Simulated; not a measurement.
**A faulty run on antifluorite-type Li2O, size series (96 atoms)**

Program: an electronic-structure code. The cell: 32 O and 64 Li.

input.yaml reads:

```yaml
crystal:
  lattice:
    - [9.22, 0.0, 0.0]
    - [0.0, 9.22, 0.0]
    - [0.0, 0.0, 9.22]
  atoms:
    - { symbol: O, position: [0.99673, 0.00358, 0.00283] }
    - { symbol: Li, position: [0.12332, 0.12752, 0.13041] }
    - { symbol: Li, position: [0.37912, 0.37608, 0.37422] }
    - { symbol: O, position: [0.00208, 0.24535, 0.24943] }
    - { symbol: Li, position: [0.12365, 0.37147, 0.37718] }
    - { symbol: Li, position: [0.37206, 0.11852, 0.12259] }
    - { symbol: O, position: [0.2525, 0.00186, 0.2461] }
    - { symbol: Li, position: [0.36604, 0.11473, 0.37722] }
    - { symbol: Li, position: [0.12033, 0.37229, 0.1179] }
    - { symbol: O, position: [0.25366, 0.24914, 0.99943] }
    - { symbol: Li, position: [0.37702, 0.37543, 0.1227] }
    - { symbol: Li, position: [0.12518, 0.125, 0.36779] }
    - { symbol: O, position: [0.0073, 0.0015, 0.50371] }
    - { symbol: Li, position: [0.12851, 0.12671, 0.62414] }
    - { symbol: Li, position: [0.37749, 0.37256, 0.87084] }
    - { symbol: O, position: [0.99256, 0.24749, 0.74806] }
    - { symbol: Li, position: [0.12388, 0.37879, 0.88127] }
    - { symbol: Li, position: [0.37968, 0.1286, 0.62845] }
    [... 72 atom lines left out ...]
    - { symbol: O, position: [0.74778, 0.49458, 0.75106] }
    - { symbol: Li, position: [0.87251, 0.629, 0.87] }
    - { symbol: Li, position: [0.62723, 0.87151, 0.62429] }
    - { symbol: O, position: [0.74986, 0.74928, 0.49522] }
    - { symbol: Li, position: [0.87587, 0.8762, 0.62252] }
    - { symbol: Li, position: [0.6256, 0.62661, 0.87265] }
kpoints:
  mp_grid: { grid: [1, 1, 1] }
hamiltonian:
  xc: rpbe
scf:
  occupations: { method: fixed }
  eigensolver: { kind: { support_functions: { accuracy: medium, spacing: 0.6 } } }
  max_iter: 50
output:
  forces: true
```

Run with:

```sh
$ dft run input.yaml --threads 4 --pin off --max-ram 8192MiB --backend cpu --events-out ev --progress --plain --runs-dir out
```

Numbers of over 12 decimals in the logs are rounded to 6 here.

The program printed:

```text
Warning: scf.eigensolver.kind.support_functions: disabling space-group detection — the functions' gradient is summed over unrotated k-points, so no spatial operation reduces the k-mesh or symmetrises the density; time reversal is kept, so that k and −k are solved as one point where they differ and the mesh holds both, and exact exchange and, on two spinor components, a DFT+U term hold to it where the run has them: [...]
Warning: basis.ecutwfc = 464 eV, auto-derived: no grid that the accuracy of the support functions lays serves the files at the lower one that their records recommend; a deck with other species or settings can derive another value
settings of this run that can trade accuracy for cost: scf.eigensolver.kind.support_functions [...]
Engine: dft, x86_64-unknown-linux-gnu
Pseudopotentials: kind: paw
Pseudopotential: O, paw, valence charge 6, recommended cutoff 420 eV (normal), O.paw
Pseudopotential: Li, paw, valence charge 3, recommended cutoff 420 eV (normal), Li.paw
[... 5 lines on functional and potentials left out ...]
Crystal: 96 atoms, lattice volume = 783.777 Å³
Basis set: ecut = 464 eV, 17845 PW (Γ), exchange–correlation on 144×144×144 points (8 copies of the dense FFT grid, shifted against one another)
Bands: 231, of which v1, the nominal top of the filled ones, is band 192 counted from 1 (191 counted from 0)
Symmetry: 1 space group operations
k-points: 1
[... 6 lines on functional and potentials left out ...]
Initial density: superposition of atomic densities (chi_scale 0.1, normalization cell, long waves kept (reshape's long-wave potential 0.06 eV rms))
Initial wavefunctions: pseudopotential atomic-orbital guess
Functional: x = rpbe, c = pbe(β = 0.066725)
SCF iter   1: F=—  HF=-30791.688556 eV  |F-HF|=—  |Δ(HF+E_count)|=         —  Δρ=2.30e-1  dr2=2.07e2  ethr=1.00e-1
preconditioner: auto → Resta (q_TF=auto, 2.422 Å⁻¹)  ε∞=12.6  [insulator: Δε(μ)=2.453 eV  Ē_g=12.436 eV  n_scr=178 (ndim 8)  ℏωp=21.2 eV  f_vac=0.000  ε∞_Penn≈3.9]
SCF iter   2: F=—  HF=-30806.347489 eV  |F-HF|=—  |Δ(HF+E_count)|=    1.47e1  Δρ=7.90e-2  dr2=5.43e1  ethr=5.38e-2
SCF iter   3: F=—  HF=-30804.426847 eV  |F-HF|=—  |Δ(HF+E_count)|=    1.92e0  Δρ=3.73e-2  dr2=4.96e0  ethr=1.41e-2  κ⁻¹=1.0e0(r=1)
SCF iter   4: F=—  HF=-30805.304063 eV  |F-HF|=—  |Δ(HF+E_count)|=   8.77e-1  Δρ=1.09e-2  dr2=1.34e0  ethr=1.29e-3  κ⁻¹=6.1e-2(r=2)
SCF iter   5: F=—  HF=-30805.415327 eV  |F-HF|=—  |Δ(HF+E_count)|=   1.11e-1  Δρ=2.88e-3  dr2=7.96e-2  ethr=3.50e-4  κ⁻¹=8.5e-4(r=3)
SCF iter   6: F=—  HF=-30805.491902 eV  |F-HF|=—  |Δ(HF+E_count)|=   7.66e-2  Δρ=9.24e-4  dr2=1.24e-2  ethr=2.07e-5  κ⁻¹=1.2e-4(r=4)
SCF iter   7: F=—  HF=-30805.503025 eV  |F-HF|=—  |Δ(HF+E_count)|=   1.11e-2  Δρ=3.98e-4  dr2=1.59e-3  ethr=3.23e-6  κ⁻¹=2.3e-5(r=5)
SCF iter   8: F=—  HF=-30805.506331 eV  |F-HF|=—  |Δ(HF+E_count)|=   3.31e-3  Δρ=1.60e-4  dr2=2.94e-4  ethr=4.13e-7  κ⁻¹=6.2e-6(r=6)
SCF iter   9: F=—  HF=-30805.508162 eV  |F-HF|=—  |Δ(HF+E_count)|=   1.83e-3  Δρ=5.96e-5  dr2=3.53e-5  ethr=7.66e-8  κ⁻¹=4.9e-7(r=7)
SCF iter  10: F=—  HF=-30805.509313 eV  |F-HF|=—  |Δ(HF+E_count)|=   1.15e-3  Δρ=1.77e-5  dr2=2.82e-6  ethr=9.20e-9  κ⁻¹=2.8e-7(r=7)
SCF iter  11: F=-30805.510099 eV  HF=-30805.510099 eV  |F-HF|=7.01e-8  |Δ(HF+E_count)|=   7.86e-4  Δρ=6.19e-6  dr2=3.87e-7  ethr=7.34e-10
SCF 1 converged in 11 iterations: F = -30805.515583 eV  dr2 = 3.87e-7
[...]
SCF converged after 11 iterations
Stability not checked: this state was not tested for a lower state beside it, because the mixer in use, unlike msr1, does not test its closes by its own steps (another_mixer; see scf.mixing.algorithm and scf.lower_state_search)
Free energy (F): -30805.515583 eV
Harris-Foulkes:  -30805.515583 eV  (|F-HF|=7.01e-8)
Internal energy: -30805.515583 eV  (E = F + TS)
E sigma→0 (E₀):  -30805.515583 eV
Fermi energy:    4.931481 eV
--- Per-component energies (eV) ---
  E_band       = -5760.269803
  E_kinetic    = 8255.469521
  E_local      = -17081.639450  (includes V_loc(G=0)·N_el)
  E_nonlocal   = -1576.411809
  E_softening  = -5.525417  (part of E_nonlocal)
  E_grid_corr  = -183.062163  (part of E_nonlocal)
  E_hartree    = 5491.727850
  E_xc         = -3576.517094
  E_vxc        = -4563.383347  (∫ρ·V_xc dr)
  E_paw        = -6093.462883  (= ΣΔE_a)
  E_vpaw       = -1777.803671  (= ΣTr[D̂ρ^β])
  E_aug_tail   = 0.023308  (compensation charges beyond the density's cutoff)
  E_ewald      = -16224.030701
  E_core_change = -0.668841  (= ΣΔE_core)
  E_smearing   = -0.000000  (= −TS)
  E_closure    = -0.000000  (closes the sum)
  E_support_correction = -0.005484  (second-order, or where that is not computed along the SCF)
  E_support_correction_error = 5.0e-9  (of E_support_correction; not in F)
  Σ components = -30805.515583   (vs F -30805.515583, Δ=0.00e0)
--- Forces (eV/Å), atoms counted from 1 ---
  atom   1  O     -6.63725506     7.19540311     6.21053054
  atom   2  Li    -2.08151685    -2.15544455    -1.99903335
  atom   3  Li     1.59721696     1.83644705     1.93208593
  atom   4  O      2.28340528     8.69156793     1.05775950
  atom   5  Li    -1.99775115     1.79550124     1.94237604
  atom   6  Li     1.94629254    -1.04603302    -1.94170404
  atom   7  O     -5.01838845     2.02185714     7.12378278
  atom   8  Li     1.30259086    -0.31667672     1.93195558
  atom   9  Li    -1.39282108     1.76955297    -0.97517381
  atom  10  O     -7.01410816     1.65810027    -0.78549197
  atom  11  Li     1.87400027     2.03733830    -1.97394308
  atom  12  Li    -2.25190046    -2.31568422     1.81949997
  atom  13  O     14.15612719     2.72888439     7.17831056
  atom  14  Li    -2.13414648    -2.17398526    -2.29798473
[...]
atom  95  Li     1.96284402     2.11244428    -1.95922897
  atom  96  Li    -2.26733564    -2.29130414     2.26995137
  max |Σ_I F_I| component: 6.10e1 eV/Å
--- Band table (eV) ---
  k-point 0: bands = ["-41.9938", "-41.8986", "-41.8663", "-41.7728", [... 184 levels ...], "4.7554", "4.8438", "4.8730", "4.9315", "8.1525", "8.1973", "8.2687", "9.0060", "9.0192", "9.0485", "9.1034", "9.7003"]
  guard bands above this table: 31 of the run's 231 bands (output.publish_guard_bands: true publishes all)
settings of this run that can trade accuracy for cost: scf.eigensolver.kind.support_functions [...]
```

Run time: 25 s. Hardware: 4 threads of AMD EPYC 9R45, shared host; peak memory 1.8 GiB; 91 s of CPU time.

Against a sound run (Kohn-Sham DFT, RPBE, PAW (set soft_2), plane waves):

- r.m.s. difference of force components: 3581 meV/Å
- longest difference of force vectors: 16740 meV/Å
- force difference over r.m.s. force: 1415 %
- energy difference: 6746 meV/atom

**Question.** What is wrong with this input, and how is it mended?

A grid far too coarse: support_functions.spacing = 0.6.

The fix is to leave the spacing at the level's default.

The run converged all the same, so the exit status doesn't show the fault.

[Logs are printed without paths, hosts, clocks, repeated set-up lines and the standing remarks that a program may print on its own settings, such as how far it seeks lower states.]

[Hosts, paths, dates, database ids (printed as entryN), source tags and the programs' standing remarks are cut or masked in the printed files.]
